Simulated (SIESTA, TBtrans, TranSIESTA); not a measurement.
# Transport through C6 chain between two Ta chains (relaxed at zero bias, lead layers held), part 3 of 5

Which level of theory is enough for the transmission of C6 chain between two Ta chains (relaxed at zero bias, lead layers held)? The current runs along the third cell vector; the first and last atoms are layers of the leads.

SIESTA 5.4.2, TranSIESTA 5.4.2 and TBtrans 5.4.2; PBE, numerical atomic orbitals (DZP), PseudoDojo norm-conserving files converted to PSML; other levels are named step by step (the session's first sound run).

So far. Step 3 (Bulk run of the lead): SIESTA lists orbital radii in bohr. The longest on the lead's atoms, 6.78 bohr, is 3.59 Å, so two such orbitals overlap up to 7.17 Å; the nearest atoms of layers two apart are 12.00 Å apart. The projectors of the pseudopotentials let the Hamiltonian reach a little farther than the overlap. Step 4 (Self-consistent junction, 0 V, case PBE, DZP): The open region is not held to a fixed charge; it ends 0.052 electron over neutrality, which can shift levels.

## (5) T(E) at 0 V, case PBE, DZP

This step: PBE, numerical atomic orbitals (DZP), PseudoDojo norm-conserving files converted to PSML; open system by non-equilibrium Green functions (TBtrans 5.4.2).

With the Hamiltonian fixed, the transmission follows on an energy grid along the real axis; no further self-consistency is needed.

The input, TBT.fdf:

```
TS.Voltage 0 eV
%block TBT.k
  1 0 0 0.0
  0 1 0 0.0
  0 0 1 0.0
%endblock TBT.k
%block TBT.Contour.line
  from -2.0125 eV to 2.0125 eV
  delta 0.025 eV
  method mid-rule
%endblock TBT.Contour.line
TBT.T.Bulk true
TBT.DOS.Gf true
TBT.T.Eig 3
TBT.Elecs.Eta 0.0001 eV
TBT.DOS.A true
TBT.Current.Orb true
%include DEV.fdf
```

Run with:

```sh
$ OMP_NUM_THREADS=1 mpirun -n 4 tbtrans TBT.fdf > dzp.tbt0.out
```

What it wrote:

```text
[set-up: chosen lines alone; mixer, timer, moment and ruler lines and repeats of a warning are left out throughout]
                           *  WELCOME TO TBtrans  *
reinit: Reading from file TBT.fdf
reinit: System Label: DEV
tbt: Number of transport k-points = 1
tbt: Electronic temperature (reference)             =  300.0000 K
tbt: No applied bias
tbt:           >> Electrodes <<
tbt: >> Left
tbt:   Chemical shift                               =    0.000000 eV
tbt:   Electronic temperature                       =  300.000000 K
tbt:   Electrode self-energy imaginary Eta          =  0.1000E-03 eV
tbt: >> Right
tbt:   Chemical shift                               =    0.000000 eV
tbt:   Electronic temperature                       =  300.000000 K
tbt:   Electrode self-energy imaginary Eta          =  0.1000E-03 eV
ts:              >> TBtrans contour <<
 Left principal cell is perfect!
 Right principal cell is perfect!
Region (10): [A]-device
  [ 5 -- 14 ]
  [ 1 -- 4 ]
  [ 5 -- 8 ]
  [ 15 -- 18 ]
  [ 11 -- 14 ]
Region (3): [TRI] device region
tbt: [memory] sum of electrode and sparse: 1.555 MB
tbt: Estimated file size of DEV.TBT.nc: 8.860 MB
[...]
Currents (ensure entire Fermi function window):
Left -> Right, V [V] / I [A]:  0.00000     V /  0.00000     A
Left -> Right, V [V] / P [W]:  0.00000     V /  0.00000     W
```

Wall time 3 s (4 MPI ranks of Arm Neoverse V1, shared host); peak memory 0.19 GiB.

This step gave:

| Quantity | Value |
| --- | --- |
| transmission at the Fermi level | 0.6172 |
| open channels of the lead | 5.996 |
| conductance | 0.6186 G₀ |
| thermopower | -3.422 μV/K |

One spin. Transmission against energy, zero at the Fermi level:

```
energy (eV)  transmission
     -2.000          1.64
     -1.900          1.75
     -1.800          1.87
     -1.700          1.97
     -1.625          2.00
     -1.600          2.00
     -1.500          1.92
     -1.400          1.75
     -1.300          1.54
     -1.200          1.33
     -1.100          1.14
     -1.000         0.982
     -0.900         0.861
     -0.800         0.768
     -0.700         0.699
     -0.600         0.649
     -0.500         0.614
     -0.400         0.592
     -0.300         0.582
     -0.200         0.583
     -0.100         0.595
      0.000         0.617
      0.100         0.652
      0.200         0.702
      0.300         0.768
      0.400         0.855
      0.500         0.968
      0.600          1.11
      0.700          1.28
      0.800          1.49
      0.900          1.70
      1.000          1.88
      1.100          1.99
      1.150          2.00
      1.200          1.98
      1.300          1.85
      1.400          1.67
      1.500          1.47
      1.600          1.32
      1.700          1.24
      1.800          1.32
      1.875          1.68
      1.900        2.3e-5
      2.000        1.5e-5
```

Mulliken DOS an atom, one spin over height of the atomic layer and energy from the Fermi level.

Ten even steps from '_' (0.03 states/eV) to '@' (2.63 states/eV), each cell a mean:
```
++--____________--++
++--____________--++
----____________----
::--____________--::
::--____________--::
..--____________--..
..--____________--..
..==____________==..
..==____________==..
::++____________++::
++**____________**++
@@%%____________%%@@
..::____________::..
__..____________..__
....____________....
....____________....
....____________....
....____________....
::..____________..::
::::____________::::
----____________----
::::____________::::
```
Columns: height of the atomic layer (Å) from 10.8 to 25.5 (not evenly spaced); rows upwards: energy from the Fermi level (eV) from -2 to 2.

One spin. Open channels of the lead against energy, zero at the Fermi level:

energy (eV), open channels of the lead and a bar from the least value:
```
   -2.000       3.00 
   -1.900       3.00 
   -1.800       3.00 
   -1.700       4.00 ##########
   -1.600       4.00 ##########
   -1.500       4.00 ##########
   -1.400       4.00 ##########
   -1.300       4.00 ##########
   -1.200       4.00 ##########
   -1.100       4.00 ##########
   -1.000       4.00 ##########
   -0.900       4.00 ##########
   -0.800       4.00 ##########
   -0.700       4.00 ##########
   -0.600       4.00 ##########
   -0.500       4.00 ##########
   -0.400       4.00 ##########
   -0.300       4.00 ##########
   -0.200       5.98 ##############################
   -0.100       6.00 ##############################
    0.000       6.00 ##############################
    0.100       6.00 ##############################
    0.200       6.00 ##############################
    0.300       6.00 ##############################
    0.400       6.00 ##############################
    0.500       6.00 ##############################
    0.600       6.00 ##############################
    0.700       6.00 ##############################
    0.800       6.00 ##############################
    0.900       6.00 ##############################
    1.000       6.00 ##############################
    1.100       6.00 ##############################
    1.200       6.00 ##############################
    1.300       6.00 ##############################
    1.400       6.00 ##############################
    1.500       6.00 ##############################
    1.600       6.00 ##############################
    1.700       6.00 ##############################
    1.800       5.99 ##############################
    1.900       4.00 ##########
    2.000       4.00 ##########
```

The density of states, device has structure finer than the step of the table below, so its rows give means over 0.2 eV, whole bins alone (the curve runs from -2 to 2 eV). Peaks (eV: height): -1.73: 5.69, -0.15: 11.7, 1.88: 9.48.

One spin; device region. The density of states, device by energy, zero at the Fermi level; means over each step:

```
energy (eV)  density of states, device (states/eV)
       -1.8                                   4.54
       -1.6                                   4.12
       -1.4                                   3.47
       -1.2                                   2.94
       -1.0                                   2.47
       -0.8                                   2.13
       -0.6                                   1.89
       -0.4                                   1.74
       -0.2                                   6.70
        0.0                                   8.35
        0.2                                   5.49
        0.4                                   4.14
        0.6                                   3.62
        0.8                                   3.60
        1.0                                   3.85
        1.2                                   4.09
        1.4                                   4.27
        1.6                                   4.69
        1.8                                   6.22
```

Table of eigenchannel transmission by energy, zero at the Fermi level:

```
energy (eV)  channel 1  channel 2  channel 3
     -2.000      0.822      0.822     3.9e-6
     -1.900      0.873      0.873     1.6e-6
     -1.800      0.934      0.934     2.3e-7
     -1.700      0.985      0.985     1.6e-5
     -1.600      0.999      0.999     1.8e-5
     -1.500      0.961      0.961     1.8e-5
     -1.400      0.877      0.877     1.8e-5
     -1.300      0.770      0.770     1.8e-5
     -1.200      0.663      0.663     1.7e-5
     -1.100      0.568      0.568     1.7e-5
     -1.000      0.491      0.491     1.7e-5
     -0.900      0.431      0.431     1.7e-5
     -0.800      0.384      0.384     1.7e-5
     -0.700      0.350      0.350     1.7e-5
     -0.600      0.324      0.324     1.7e-5
     -0.500      0.307      0.307     1.7e-5
     -0.400      0.296      0.296     1.7e-5
     -0.300      0.291      0.291     1.7e-5
     -0.200      0.291      0.291     1.7e-5
     -0.100      0.297      0.297     1.7e-5
      0.000      0.309      0.309     1.7e-5
      0.100      0.326      0.326     1.6e-5
      0.200      0.351      0.351     1.6e-5
      0.300      0.384      0.384     1.6e-5
      0.400      0.428      0.428     1.6e-5
      0.500      0.484      0.484     1.6e-5
      0.600      0.555      0.555     1.6e-5
      0.700      0.642      0.642     1.6e-5
      0.800      0.743      0.743     1.6e-5
      0.900      0.849      0.849     1.6e-5
      1.000      0.941      0.941     1.6e-5
      1.100      0.995      0.995     1.6e-5
      1.200      0.989      0.989     1.6e-5
      1.300      0.927      0.927     1.6e-5
      1.400      0.834      0.834     1.6e-5
      1.500      0.737      0.737     1.6e-5
      1.600      0.660      0.660     1.6e-5
      1.700      0.622      0.622     1.6e-5
      1.800      0.661      0.661     1.6e-5
      1.900     1.6e-5     3.4e-6     3.4e-6
      2.000     1.5e-5     3.6e-8     9.8e-9
```

The conductance is 0.619 G0. The largest eigenchannels at the Fermi level pass 0.31 and 0.31. By hand: With G0 = 2e²/h = 77.48 µS, G = 0.619 × 77.48 µS = 47.9 µS, a resistance of 20.9 kΩ. Mott's formula S = −(π²k²T/3e) d ln T/dE has the factor 7.33 µV/K × eV at 300 K; T(−0.05 eV) = 0.6044 and T(+0.05 eV) = 0.6331 give a slope of 0.464 per eV and S ≈ -3.40 µV/K, against -3.42 from the full integral. The shot noise follows from the channels: F = ΣT(1 − T)/ΣT = 0.427 / 0.617 = 0.69.

## (6) The junction at zero bias, case basis SZ

This step: PBE, numerical atomic orbitals (SZ), PseudoDojo norm-conserving files converted to PSML; open system by non-equilibrium Green functions (TranSIESTA 5.4.2).

Changed here: basis SZ. A smaller basis is cheaper as a rule and a larger one more complete; the conductance shows what that is worth. The electrode was run again at this level first.

The input, DEV.fdf:

```
SystemLabel DEV
NumberOfAtoms 18
NumberOfSpecies 2
%block ChemicalSpeciesLabel
  1 73 Ta
  2 6 C
%endblock ChemicalSpeciesLabel
LatticeConstant 1.0 Ang
%block LatticeVectors
  9.000000 0.000000 0.000000
  0.000000 9.000000 0.000000
  0.000000 0.000000 36.261000
%endblock LatticeVectors
AtomicCoordinatesFormat Ang
%block AtomicCoordinatesAndAtomicSpecies
  4.500000 4.500000 1.200000 1
  4.500000 4.500000 3.600000 1
  4.500000 4.500000 6.000000 1
  4.500000 4.500000 8.400000 1
  4.500000 4.500000 10.755240 1
  4.500000 4.500000 12.956132 1
  4.500000 4.500000 14.912199 2
  4.500000 4.500000 16.183285 2
  4.500000 4.500000 17.499808 2
  4.500000 4.500000 18.761199 2
  4.500000 4.500000 20.077736 2
  4.500000 4.500000 21.348830 2
  4.500000 4.500000 23.304830 1
  4.500000 4.500000 25.505713 1
  4.500000 4.500000 27.861000 1
  4.500000 4.500000 30.261000 1
  4.500000 4.500000 32.661000 1
  4.500000 4.500000 35.061000 1
%endblock AtomicCoordinatesAndAtomicSpecies
XC.Functional GGA
XC.Authors PBE
PAO.BasisSize SZ
PAO.EnergyShift 0.01 Ry
PAO.SplitNorm 0.15
Mesh.Cutoff 300 Ry
ElectronicTemperature 300 K
Spin non-polarized
MaxSCFIterations 200
SCF.MustConverge true
SCF.DM.Tolerance 0.002
SCF.H.Tolerance 0.03 eV
TS.SCF.DM.Tolerance 0.0001
TS.SCF.H.Tolerance 2.205e-04 Ry
SCF.Mixer.Method Pulay
SCF.Mixer.Weight 0.1
SCF.Mixer.History 10
WriteMullikenPop 1
%block kgrid.MonkhorstPack
  1 0 0 0.0
  0 1 0 0.0
  0 0 5 0.0
%endblock kgrid.MonkhorstPack
%block TS.Elecs
  Left
  Right
%endblock TS.Elecs
%block TS.Elec.Left
  HS ELEC.TSHS
  DM-init bulk
  chemical-potential Left
  semi-inf-direction -A3
  electrode-position 1
  bulk true
  Eta 0.0001 eV
  Out-of-core true
  tbt.Out-of-core false
%endblock TS.Elec.Left
%block TS.Elec.Right
  HS ELEC.TSHS
  DM-init bulk
  chemical-potential Right
  semi-inf-direction +A3
  electrode-position end -1
  bulk true
  Eta 0.0001 eV
  Out-of-core true
  tbt.Out-of-core false
%endblock TS.Elec.Right
%block TS.ChemPots
  Left
  Right
%endblock TS.ChemPots
%block TS.ChemPot.Left
  mu V/2
  contour.eq
    begin
      C-Left
      T-Left
    end
%endblock TS.ChemPot.Left
%block TS.Contour.C-Left
  part circle
  from -90.0 eV + V/2 to -10 kT + V/2
  points 40
  method g-legendre
%endblock TS.Contour.C-Left
%block TS.Contour.T-Left
  part tail
  from prev to inf
  points 10
  method g-fermi
%endblock TS.Contour.T-Left
%block TS.ChemPot.Right
  mu -V/2
  contour.eq
    begin
      C-Right
      T-Right
    end
%endblock TS.ChemPot.Right
%block TS.Contour.C-Right
  part circle
  from -90.0 eV - V/2 to -10 kT - V/2
  points 40
  method g-legendre
%endblock TS.Contour.C-Right
%block TS.Contour.T-Right
  part tail
  from prev to inf
  points 10
  method g-fermi
%endblock TS.Contour.T-Right
TS.Elecs.Neglect.Principal true
TS.Contours.Eq.Pole 2.5 eV
%block TS.Contours.nEq
  neq
%endblock TS.Contours.nEq
%block TS.Contour.nEq.neq
  part line
  from -|V|/2 - 5 kT to |V|/2 + 5 kT
  delta 0.02 eV
  method mid-rule
%endblock TS.Contour.nEq.neq
SaveElectrostaticPotential true
DM.UseSaveDM true
SolutionMethod transiesta
TS.Voltage 0 eV
TS.SCF.dQ.Converge false
TS.Contours.nEq.Eta 0.005 eV
```

Run with:

```sh
$ OMP_NUM_THREADS=1 mpirun -n 4 siesta DEV.fdf > sz.scf0.out
```

What it wrote:

```text
[...]
initatomlists: Number of atoms, orbitals, and projectors:     18   144   432
siesta: k-grid: Number of k-points = 3
ts: Voltage                                         =    0.0000 Volts
Attempting to read DM, EDM from TSDE file... Failed...
Attempting to read DM from file... Failed...
InitMesh: MESH = 96 x 96 x 384 = 3538944
[...]
iscf     Eharris(eV)        E_KS(eV)     FreeEng(eV)     dDmax    Ef(eV) dHmax(eV)
[...]
ts-scf:   12   -27096.333464   -27096.331555   -27096.331555  0.001045 -0.634744  0.053938
[...]
ts-q:    75.501    51.179     0.772    51.179     0.772  0.223E+00
ts-scf:   15   -27096.342334   -27096.342195   -27096.342195  0.000032 -0.634744  0.000938
[...]
SCF Convergence by DM+H criterion
max |DM_out - DM_in|         :     0.0000316556
max |H_out - H_in|      (eV) :     0.0009376720
     Q(TS) - Q(dev)          :     0.2228993853
SCF cycle converged after 15 iterations
Total charge                  [Q]  :    180.22290
Excess charge                [dQ]  :  2.22899E-01
siesta:         Total =  -22116.406172
siesta:         Fermi =      -0.634744
dhscf: Vacuum level (max, mean) =    4.349466    1.235041 eV
Job completed
```

Elapsed: 27 s, on 4 MPI ranks; peak memory 1.1 GiB.

The open region is not held to a fixed charge; it ends 0.22 electron over neutrality, which is much: levels can be shifted. The largest force on an atom between the electrode layers and over 3 Å from them is 4.0 eV/Å.

## (7) T(E) at 0 V, case basis SZ

This step: PBE, numerical atomic orbitals (SZ), PseudoDojo norm-conserving files converted to PSML; open system by non-equilibrium Green functions (TBtrans 5.4.2).

TBT.fdf is that of step 5.

Run with:

```sh
$ OMP_NUM_THREADS=1 mpirun -n 4 tbtrans TBT.fdf > sz.tbt0.out
```

What it wrote:

```text
[set-up: chosen lines alone; mixer, timer, moment and ruler lines and repeats of a warning are left out throughout]
                           *  WELCOME TO TBtrans  *
reinit: Reading from file TBT.fdf
reinit: System Label: DEV
tbt: Number of transport k-points = 1
tbt: Electronic temperature (reference)             =  300.0000 K
tbt: No applied bias
tbt:           >> Electrodes <<
tbt: >> Left
tbt:   Chemical shift                               =    0.000000 eV
tbt:   Electronic temperature                       =  300.000000 K
[...]
tbt:   Electronic temperature                       =  300.000000 K
tbt:   Electrode self-energy imaginary Eta          =  0.1000E-03 eV
ts:              >> TBtrans contour <<
 Left principal cell is perfect!
 Right principal cell is perfect!
Region (10): [A]-device
  [ 5 -- 14 ]
  [ 1 -- 4 ]
  [ 5 -- 8 ]
  [ 15 -- 18 ]
  [ 11 -- 14 ]
Region (3): [TRI] device region
tbt: [memory] sum of electrode and sparse: 345.383 kB
tbt: Estimated file size of DEV.TBT.nc: 1.530 MB
[...]
Currents (ensure entire Fermi function window):
Left -> Right, V [V] / I [A]:  0.00000     V /  0.00000     A
Left -> Right, V [V] / P [W]:  0.00000     V /  0.00000     W
```

Elapsed: 1 s, on 4 MPI ranks; peak memory 0.19 GiB.

One spin. The transmission by energy, zero at the Fermi level:

energy (eV), transmission and a bar from the least value:
```
   -2.000       1.96 #############################
   -1.900       1.86 ###########################
   -1.800       1.71 ########################
   -1.700       1.54 ####################
   -1.600       1.37 ################
   -1.500       1.20 ############
   -1.400       1.06 #########
   -1.300       0.95 #######
   -1.200       0.86 #####
   -1.100       0.79 ###
   -1.000       0.73 ##
   -0.900       0.70 #
   -0.800       0.67 
   -0.700       0.65 
   -0.600       0.65 
   -0.500       0.65 
   -0.400       0.66 
   -0.300       0.68 #
   -0.200       0.71 #
   -0.100       0.75 ##
    0.000       0.80 ###
    0.100       0.86 #####
    0.200       0.93 ######
    0.300       1.01 ########
    0.400       1.11 ##########
    0.500       1.22 #############
    0.600       1.34 ###############
    0.700       1.47 ##################
    0.800       1.60 #####################
    0.900       1.72 ########################
    1.000       1.83 ##########################
    1.100       1.92 ############################
    1.200       1.98 ##############################
    1.300       2.00 ##############################
    1.325       2.00 ##############################
    1.400       1.99 ##############################
    1.500       1.95 #############################
    1.600       1.89 ############################
    1.700       1.81 ##########################
    1.800       1.73 ########################
    1.900       1.65 ######################
    2.000       1.58 #####################
```

The conductance is 0.798 G0, 29 % over that of the case PBE, DZP. The largest eigenchannels at the Fermi level pass 0.40 and 0.40.

## (8) The junction at zero bias, case basis TZP

This step: PBE, numerical atomic orbitals (TZP), PseudoDojo norm-conserving files converted to PSML; open system by non-equilibrium Green functions (TranSIESTA 5.4.2).

Changed here: basis TZP. A smaller basis is cheaper as a rule and a larger one more complete; the conductance shows what that is worth. The electrode was run again at this level first.

DEV.fdf: that of step 6 with these lines changed.

```diff
@@ -36,3 +36,3 @@
 XC.Authors PBE
-PAO.BasisSize SZ
+PAO.BasisSize TZP
 PAO.EnergyShift 0.01 Ry
```

Run with:

```sh
$ OMP_NUM_THREADS=1 mpirun -n 4 siesta DEV.fdf > tzp.scf0.out
```

What it wrote:

```text
[...]
initatomlists: Number of atoms, orbitals, and projectors:     18   402   432
siesta: k-grid: Number of k-points = 3
ts: Voltage                                         =    0.0000 Volts
Attempting to read DM, EDM from TSDE file... Failed...
Attempting to read DM from file... Failed...
InitMesh: MESH = 96 x 96 x 384 = 3538944
[...]
iscf     Eharris(eV)        E_KS(eV)     FreeEng(eV)     dDmax    Ef(eV) dHmax(eV)
[...]
ts-scf:   14   -26916.430392   -26916.440647   -26916.440647  0.000425 -3.122590  0.009259
[...]
ts-q:    75.170    50.534     1.176    50.534     1.176  0.568E-01
ts-scf:   17   -26916.417872   -26916.414543   -26916.414543  0.000073 -3.122590  0.001968
[...]
SCF Convergence by DM+H criterion
max |DM_out - DM_in|         :     0.0000729117
max |H_out - H_in|      (eV) :     0.0019684024
     Q(TS) - Q(dev)          :     0.0567560887
SCF cycle converged after 17 iterations
Total charge                  [Q]  :    180.05676
Excess charge                [dQ]  :  5.67561E-02
siesta:         Total =  -22155.799555
siesta:         Fermi =      -3.122590
dhscf: Vacuum level (max, mean) =    1.080450    0.271363 eV
Job completed
```

Wall time 55 s (4 MPI ranks); peak memory 1.2 GiB.

The open region is not held to a fixed charge; it ends 0.057 electron over neutrality, which can shift levels.

(Part 3 of 5 ends here.)

[Logs are printed without paths, hosts, clocks, repeated set-up lines and the standing remarks that a program may print on its own settings, such as how far it seeks lower states.]

[Hosts, paths, dates, database ids (printed as entryN), source tags and the programs' standing remarks are cut or masked in the printed files.]

[The hand estimate by Mott's formula is printed only where it lies within 25 % of the full integral.]
